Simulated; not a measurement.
# ZrPbO3 (model cell, started as cubic perovskite with Zr in the octahedra): a soft mode frozen in, part 2 of 3

Wanted: the energy along a soft mode of ZrPbO3 (model cell, started as cubic perovskite with Zr in the octahedra) and the structure at the end.

DFT LDA, scalar-relativistic, plane waves, PAW; PAW set soft_1.

So far, highest frequency on the path or at a solved wavevector (cm⁻¹): step 2 (response at finite wavevector) 858. Also lowest frequency on the path (cm⁻¹): step 2 -193.

## (4) The mode frozen in, largest atomic shift 0.45 Å

The atoms are moved along the unstable eigenvector, the largest shift by 0.45 Å, with the cell fixed.

File input.yaml:

```yaml
crystal:
  lattice:
    - [4.108431557, 4.108431557, 0.0]
    - [4.108431557, 0.0, 4.108431557]
    - [4.108431557, 0.0, -4.108431557]
  atoms:
    - { symbol: Pb, position: [0.0, 0.0, 0.0] }
    - { symbol: Pb, position: [0.0, 0.5, 0.5] }
    - { symbol: Zr, position: [0.5, 0.25, 0.75] }
    - { symbol: Zr, position: [0.5, 0.75, 0.25] }
    - { symbol: O, position: [0.5, 0.0547654249, 0.0547654249] }
    - { symbol: O, position: [0.5, 0.4452345751, 0.4452345751] }
    - { symbol: O, position: [0.0, 0.5, 0.0] }
    - { symbol: O, position: [0.0, 0.0, 0.5] }
    - { symbol: O, position: [0.5, -0.0547654249, 0.5547654249] }
    - { symbol: O, position: [0.5, 0.5547654249, -0.0547654249] }
kpoints:
  mp_grid: { grid: [8, 8, 8] }
hamiltonian:
  xc: lda
  pseudopotentials: { kind: paw, paw: { folder: soft_1 }, xc_functional: pbe }
scf:
  occupations: { method: gaussian, width: 0.02 }
output:
  forces: true
  stress: true
  eigenvalues: true
```

Launch:

```console
$ dft run input.yaml --threads 4 --pin off --max-ram 16384MiB --backend cpu --events-out ev --progress --plain --runs-dir out
```

Numbers of over 12 decimals in the logs are rounded to 6 here.

Output:

```text
[...]
Crystal: 10 atoms, lattice volume = 138.694 Å³
Basis set: ecut = 420 eV, 2733 PW (Γ)
Bands: 54, of which v1, the nominal top of the filled ones, is band 44 counted from 1 (43 counted from 0)
Symmetry: 16 space group operations
[...]
k-points: 59 of 512
[...]
k-point 0: bands = [... 40 lower, 9.3116, 9.3963, 9.4838, 9.4838, 13.3362, 13.3362, 13.6110, 15.6977, ... 4 higher]
  k-point 1: bands = [... 40 lower, 9.2260, 9.4453, 9.4754, 9.5290, 13.4787, 13.4869, 13.7401, 15.3770, ... 4 higher]
  k-point 2: bands = [... 40 lower, 9.1422, 9.3358, 9.3681, 9.5929, 13.7478, 13.8274, 14.0498, 14.6383, ... 4 higher]
  k-point 58: bands = [... 40 lower, 8.8830, 9.2433, 9.2433, 10.2440, 13.6232, 13.7530, 14.2875, 14.2875, ... 4 higher]
[key lines of the parts left out:]
SCF converged after 8 iterations
Free energy (F): -34704.899184 eV
Fermi energy:    11.253424 eV
P = ⅓ Tr σ = -2.9093 GPa (-29.093 kbar)
```

It took 7.5 s on 4 threads of Arm Neoverse V1, shared host; peak memory 0.66 GiB; 29 s of CPU time.

Numbers from this step:

* pressure: -2.909 GPa
* gap on the k-mesh: 2.019 eV
* energy from the undistorted cell: -38.40 meV/atom

The energy, extrapolated to zero smearing, is -38.40 meV/atom against the undistorted cell.

The run ends at a pressure of -2.91 GPa, with forces up to 0.040 eV/Å.

## (5) Energy along the mode, all amplitudes (two of the runs are shown above)

An imaginary frequency means negative curvature, so the energy should fall and then rise again as anharmonic terms take over.

Numbers from this step:

```
depth at the lowest point sampled  : 38.40 meV/atom
largest atomic shift at that point : 0.45 Å
```

Table of energy from the parent by largest atomic shift:

```csv
largest atomic shift (Å),energy from the parent (meV/atom)
0.000,0
0.040,-0.697
0.080,-2.74
0.140,-8.01
0.220,-17.8
0.320,-30.7
0.450,-38.4
0.600,-15.3
```

Displacement at unit largest shift by atom:

```csv
atom,x (Å),y (Å),z (Å),size
Pb1,0.00,0.00,0.00,0.00
Pb2,0.00,0.00,0.00,0.00
Zr3,0.00,0.00,0.00,0.00
Zr4,0.00,0.00,0.00,0.00
O5,1.00,0.00,0.00,1.00
O6,-1.00,0.00,0.00,1.00
O7,0.00,0.00,0.00,0.00
O8,0.00,0.00,0.00,0.00
O9,0.00,0.00,-1.00,1.00
O10,0.00,0.00,1.00,1.00
```

The lowest of the steps tried is at 0.45 Å, 38.4 meV/atom below the parent; the bottom of the well need not coincide with a step.

## (6) Relaxation from the frozen mode

Starting from the lowest point found, all atoms and the cell are let go, so that strain and other modes of the same symmetry can join in.

input.yaml, as its differences from that of step 4:

```diff
@@ -22,3 +22,3 @@
 scf:
-  occupations: { method: gaussian, width: 0.02 }
+  occupations: { method: fixed }
 output:
@@ -27 +27,6 @@
   eigenvalues: true
+relax:
+  adjacent_minimum: "off"
+  f_tol: 0.002
+  max_steps: 120
+  cell: { stress_tol: 0.03 }
```

Output:

```text
[...]
Crystal: 10 atoms, lattice volume = 138.694 Å³
Basis set: ecut = 420 eV, 2733 PW (Γ)
Bands: 54, of which v1, the nominal top of the filled ones, is band 44 counted from 1 (43 counted from 0)
Symmetry: 16 space group operations
[...]
k-points: 59 of 512
[...]
SCF iter   1: F=—  HF=-34707.206443 eV  |F-HF|=—  |Δ(HF+E_count)|=         —  Δρ=5.32e-2  dr2=6.53e0  ethr=3.10e-3  ⟨swp⟩=4.9  Hψ=10173  notcnv=0  defer=419
[...]
SCF iter   9: F=-34704.899184 eV  HF=-34704.899184 eV  |F-HF|=7.07e-9  |Δ(HF+E_count)|=   2.12e-8  Δρ=3.00e-6  dr2=1.84e-8  ethr=1.14e-10  ⟨swp⟩=12.7  Hψ=18044  notcnv=0
SCF 1 converged in 9 iterations: F = -34704.899184 eV  dr2 = 1.84e-8
[...]
relax step   1: F+E_penalty+E_count = -34704.89918432 eV  Δ(F+E_penalty+E_count) = +0.000e0 eV  max|allowed force component| = 3.969e-2 eV/Å  Δτ_max = 0.0000 Å  P = -2.909 GPa  Ω = 138.694 Å³  (9 SCF iters, dr2 threshold 1.00e-7 eV, accepted)
Crystal: 10 atoms, lattice volume = 134.542 Å³
Basis set: ecut = 420 eV, 2661 PW (Γ)
[...]
iter 1 solved again at ethr=4.05e-5 eV; its pass at ethr=3.10e-3 eV (dr2=3.57e-2 eV) is discarded
[...]
SCF iter   7: F=-34704.957815 eV  HF=-34704.957815 eV  |F-HF|=5.65e-9  |Δ(HF+E_count)|=   8.54e-8  Δρ=4.01e-6  dr2=2.87e-8  ethr=1.14e-9  ⟨swp⟩=12.9  Hψ=19343  notcnv=0
SCF 2 converged in 7 iterations: F = -34704.957815 eV  dr2 = 2.87e-8
relax step   2: F+E_penalty+E_count = -34704.95781537 eV  Δ(F+E_penalty+E_count) = -5.863e-2 eV  max|allowed force component| = 1.510e-2 eV/Å  Δτ_max = 0.0296 Å  P = +2.041 GPa  Ω = 134.542 Å³  energy of the carried Pulay correction = +1.152e-2 eV  (7 SCF iters, dr2 threshold 1.00e-6 eV, accepted)
Crystal: 10 atoms, lattice volume = 135.781 Å³
Basis set: ecut = 420 eV, 2677 PW (Γ)
[...]
SCF iter   6: F=-34704.965831 eV  HF=-34704.965831 eV  |F-HF|=1.62e-8  |Δ(HF+E_count)|=   1.99e-7  Δρ=9.68e-6  dr2=1.10e-7  ethr=1.14e-9  ⟨swp⟩=11.7  Hψ=17143  notcnv=0
SCF 3 converged in 6 iterations: F = -34704.965831 eV  dr2 = 1.10e-7
relax step   3: F+E_penalty+E_count = -34704.96583059 eV  Δ(F+E_penalty+E_count) = -8.015e-3 eV  max|allowed force component| = 1.410e-2 eV/Å  Δτ_max = 0.0025 Å  P = +0.239 GPa  Ω = 135.781 Å³  energy of the carried Pulay correction = +8.049e-3 eV  (6 SCF iters, dr2 threshold 1.00e-6 eV, accepted)
[...]
relax step   4: F+E_penalty+E_count = -34704.96587308 eV  Δ(F+E_penalty+E_count) = -4.249e-5 eV  max|allowed force component| = 2.969e-2 eV/Å  Δτ_max = 0.0097 Å  P = +0.223 GPa  Ω = 135.860 Å³  energy of the carried Pulay correction = +7.828e-3 eV  (4 SCF iters, dr2 threshold 1.00e-6 eV, accepted)
[...]
relax step   5: F+E_penalty+E_count = -34704.96635520 eV  Δ(F+E_penalty+E_count) = -4.821e-4 eV  max|allowed force component| = 1.224e-3 eV/Å  Δτ_max = 0.0084 Å  P = +0.010 GPa  Ω = 135.922 Å³  energy of the carried Pulay correction = +7.655e-3 eV  (5 SCF iters, dr2 threshold 2.87e-7 eV, accepted)
[...]
relax step   6: F+E_penalty+E_count = -34704.96635941 eV  Δ(F+E_penalty+E_count) = -4.217e-6 eV  max|allowed force component| = 2.751e-5 eV/Å  Δτ_max = 0.0005 Å  P = +0.001 GPa  Ω = 135.922 Å³  energy of the carried Pulay correction = +7.655e-3 eV  (5 SCF iters, dr2 threshold 3.55e-9 eV, accepted)
[...]
relax step   7: F+E_penalty+E_count = -34704.96024716 eV  Δ(F+E_penalty+E_count) = +6.112e-3 eV  max|allowed force component| = 2.969e-4 eV/Å  Δτ_max = 0.0000 Å  P = -0.081 GPa  Ω = 135.922 Å³  stress off target by 1.22e-1 GPa  SCF on the basis re-selected at this cell (its energy is not comparable with the rows above)  (7 SCF iters)
[...]
relax step   8: F+E_penalty+E_count = -34704.96048191 eV  Δ(F+E_penalty+E_count) = -2.347e-4 eV  max|allowed force component| = 1.524e-4 eV/Å  Δτ_max = 0.0009 Å  P = -0.005 GPa  Ω = 135.853 Å³  energy of the carried Pulay correction = +1.941e-4 eV  (5 SCF iters, dr2 threshold 3.70e-8 eV, accepted)
[...]
SCF iter   6: F=-34704.960177 eV  HF=-34704.960177 eV  |F-HF|=0.00e0  |Δ(HF+E_count)|=  7.28e-12  Δρ=8.55e-8  dr2=7.94e-12  ethr=1.00e-12  ⟨swp⟩=4.2  Hψ=9619  notcnv=0
SCF 9 converged in 6 iterations: F = -34704.960177 eV  dr2 = 7.94e-12
relax step   9: F+E_penalty+E_count = -34704.96017685 eV  Δ(F+E_penalty+E_count) = +3.051e-4 eV  max|allowed force component| = 1.310e-4 eV/Å  Δτ_max = 0.0000 Å  P = -0.006 GPa  Ω = 135.853 Å³  stress off target by 8.64e-3 GPa  SCF on the basis re-selected at this cell (its energy is not comparable with the rows above)  (6 SCF iters)
[...]
SCF converged after 6 iterations
Free energy (F): -34704.960177 eV
[...]
Internal energy: -34704.960177 eV  (E = F + TS)
E sigma→0 (E₀):  -34704.960177 eV
Fermi energy:    10.564274 eV
[...]
--- Forces (eV/Å), atoms counted from 1 ---
  atom   1  Pb     0.00000000     0.00000000     0.00000000
  atom   2  Pb    -0.00000000     0.00000000     0.00000000
  atom   3  Zr     0.00000000     0.00000000    -0.00000000
  atom   4  Zr     0.00000000    -0.00000000     0.00000000
  atom   5  O      0.00013097     0.00000000     0.00000000
  atom   6  O     -0.00013097     0.00000000     0.00000000
  atom   7  O      0.00000000     0.00000000     0.00000000
  atom   8  O      0.00000000     0.00000000     0.00000000
  atom   9  O      0.00000000     0.00000000    -0.00013097
  atom  10  O      0.00000000     0.00000000     0.00013097
  max |Σ_I F_I| component: 1.39e-17 eV/Å
--- Stress (GPa, compression-positive) ---
       -0.008638       0.000000       0.000000
        0.000000      -0.001887       0.000000
        0.000000       0.000000      -0.008638
  P = ⅓ Tr σ = -0.0064 GPa (-0.064 kbar)
--- Band table (eV; the first three rows and the last of 59) ---
  k-point 0: bands = [... 40 lower, 9.6291, 9.6705, 9.7416, 9.7416, 13.6719, 13.6719, 14.0468, 16.1471, ... 6 higher]
  k-point 1: bands = [... 40 lower, 9.5405, 9.7063, 9.7401, 9.8266, 13.8139, 13.8210, 14.1831, 15.7955, ... 6 higher]
  k-point 2: bands = [... 40 lower, 9.4595, 9.5943, 9.6272, 9.9096, 14.0826, 14.1722, 14.4970, 15.0411, ... 6 higher]
  k-point 58: bands = [... 40 lower, 9.1067, 9.5981, 9.5981, 10.5643, 14.0486, 14.3177, 14.6442, 14.6442, ... 6 higher]
--- Relaxed structure (7 steps of the walk, 7 accepted, 2 SCFs on fresh bases) ---
  F+E_penalty+E_count = -34704.96017685 eV   max|allowed force component| = 1.310e-4 eV/Å   (the final SCF, on the basis selected at the relaxed cell)
  cell:  # Å, volume = 135.8528 Å³
    - [4.044863, 4.151748, 0]
    - [4.044863, 0.0, 4.044863]
    - [4.044863, 0.0, -4.044863]
  atoms:
    - { symbol: Pb, position: [0, 0, 0] }
    - { symbol: Pb, position: [0, 0.5, 0.5] }
    - { symbol: Zr, position: [0.5, 0.250000, 0.75] }
    - { symbol: Zr, position: [0.5, 0.75, 0.250000] }
    - { symbol: O, position: [0.5, 0.058085, 0.058085] }
    - { symbol: O, position: [0.5, 0.441915, 0.441915] }
    - { symbol: O, position: [0, 0.5, 0.0] }
    - { symbol: O, position: [0, 0.0, 0.5] }
    - { symbol: O, position: [0.5, -0.058085, 0.558085] }
    - { symbol: O, position: [0.5, 0.558085, -0.058085] }
```

Wall time 66 s (4 threads); peak memory 0.7 GiB.

Step by step:

```csv
step,energy less that of the first step (eV),largest force component (eV/Å),pressure (GPa),volume (Å³)
1,0.0000,0.0397,-2.91,138.69
2,-0.0586,0.0151,2.04,134.54
3,-0.0666,0.0141,0.24,135.78
4,-0.0667,0.0297,0.22,135.86
5,-0.0672,0.0012,0.01,135.92
6,-0.0672,0.0000,0.00,135.92
7*,-0.0611,0.0003,-0.08,135.92
8,-0.0613,0.0002,0.00,135.85
9*,-0.0610,0.0001,-0.01,135.85
```

Relaxation steps marked * repeat the geometry before them on a plane-wave basis chosen anew for their cell, so energy and pressure can jump there.

The run keeps the 16 symmetry operations that it works with, so distortions that break them were not tested.

```csv
"conventional cell, symmetrised",before,after,change
a (Å),5.810,5.720,-1.5 %
b (Å),5.810,5.720,-1.5 %
c (Å),8.217,8.303,+1.1 %
volume (Å³/atom),13.87,13.59,-2.0 %
```

The atoms that moved most (Å, as changes of fractional coordinates times the final cell):

```csv
atom,dx,dy,dz,length
O6,-0.027,0.000,0.000,0.027
O10,0.000,0.000,0.027,0.027
O9,0.000,0.000,-0.027,0.027
O5,0.027,0.000,0.000,0.027
```

This step gave:

* pressure: -0.006388 GPa
* gap on the k-mesh: 2.013 eV
* volume per atom: 13.59 Å³

The distorted start has space group I4/mcm; the relaxation ends in I4/mcm.

## (7) The new phase in its own primitive cell

The relaxed structure is symmetrised, reduced to its primitive cell and relaxed tightly, as its phonons need.

input.yaml, the sections that differ from step 6:

```yaml
crystal:
  lattice:
    - [-2.8601501843, 2.8601501843, 4.1517477486]
    - [2.8601501843, -2.8601501843, 4.1517477486]
    - [2.8601501843, 2.8601501843, -4.1517477486]
  atoms:
    - { symbol: Pb, position: [0.75, 0.25, 0.5] }
    - { symbol: Pb, position: [0.25, 0.75, 0.5] }
    - { symbol: Zr, position: [0.0, 0.0, 0.0] }
    - { symbol: Zr, position: [0.5, 0.5, 0.0] }
    - { symbol: O, position: [0.6919149184, 0.1919149184, 0.8838298367] }
    - { symbol: O, position: [0.3080850816, 0.8080850816, 0.1161701633] }
    - { symbol: O, position: [0.75, 0.75, 0.0] }
    - { symbol: O, position: [0.25, 0.25, 0.0] }
    - { symbol: O, position: [0.1919149184, 0.3080850816, 0.5] }
    - { symbol: O, position: [0.8080850816, 0.6919149184, 0.5] }
relax:
  adjacent_minimum: "off"
  f_tol: 0.001
  max_steps: 60
  cell: { stress_tol: 0.01 }
# kpoints, hamiltonian, scf, output: as in step 6
```

Output:

```text
[...]
Crystal: 10 atoms, lattice volume = 135.853 Å³
Basis set: ecut = 420 eV, 2677 PW (Γ)
Bands: 54, of which v1, the nominal top of the filled ones, is band 44 counted from 1 (43 counted from 0)
Symmetry: 16 space group operations
[...]
k-points: 59 of 512
[...]
- { symbol: Pb, position: [0.25, 0.75, 0.5] }
    - { symbol: Zr, position: [0.0, 0.0, 0.0] }
    - { symbol: Zr, position: [0.5, 0.5, 0.0] }
    - { symbol: O, position: [0.691915, 0.191914918375, 0.883830] }
    - { symbol: O, position: [0.308085, 0.808085081625, 0.116170] }
    - { symbol: O, position: [0.75, 0.75, 0.0] }
    - { symbol: O, position: [0.25, 0.25, 0.0] }
    - { symbol: O, position: [0.191915, 0.308085081625, 0.5] }
    - { symbol: O, position: [0.808085081625, 0.691914918375, 0.5] }
[key lines of the parts left out:]
SCF converged after 7 iterations
Free energy (F): -34704.960177 eV
Fermi energy:    10.564273 eV
P = ⅓ Tr σ = -0.0064 GPa (-0.064 kbar)
```

Elapsed: 17 s, on 4 threads; peak memory 0.67 GiB; 67 s of CPU time.

Little changed from the start: no atom moved by 0.005 Å and no cell edge by 0.1 %.

Numbers from this step:

* pressure: -0.006387 GPa
* direct gap on mesh: 2.206 eV

The largest force component left is 0.092 meV/Å and the pressure is -0.006 GPa, within the tolerances set. The cell now holds 13.59 Å³/atom.

(Part 2 of 3 ends here.)

[Logs are printed without paths, hosts, clocks, repeated set-up lines and the standing remarks that a program may print on its own settings, such as how far it seeks lower states.]

[Hosts, paths, dates, database ids (printed as entryN), source tags and the programs' standing remarks are cut or masked in the printed files.]
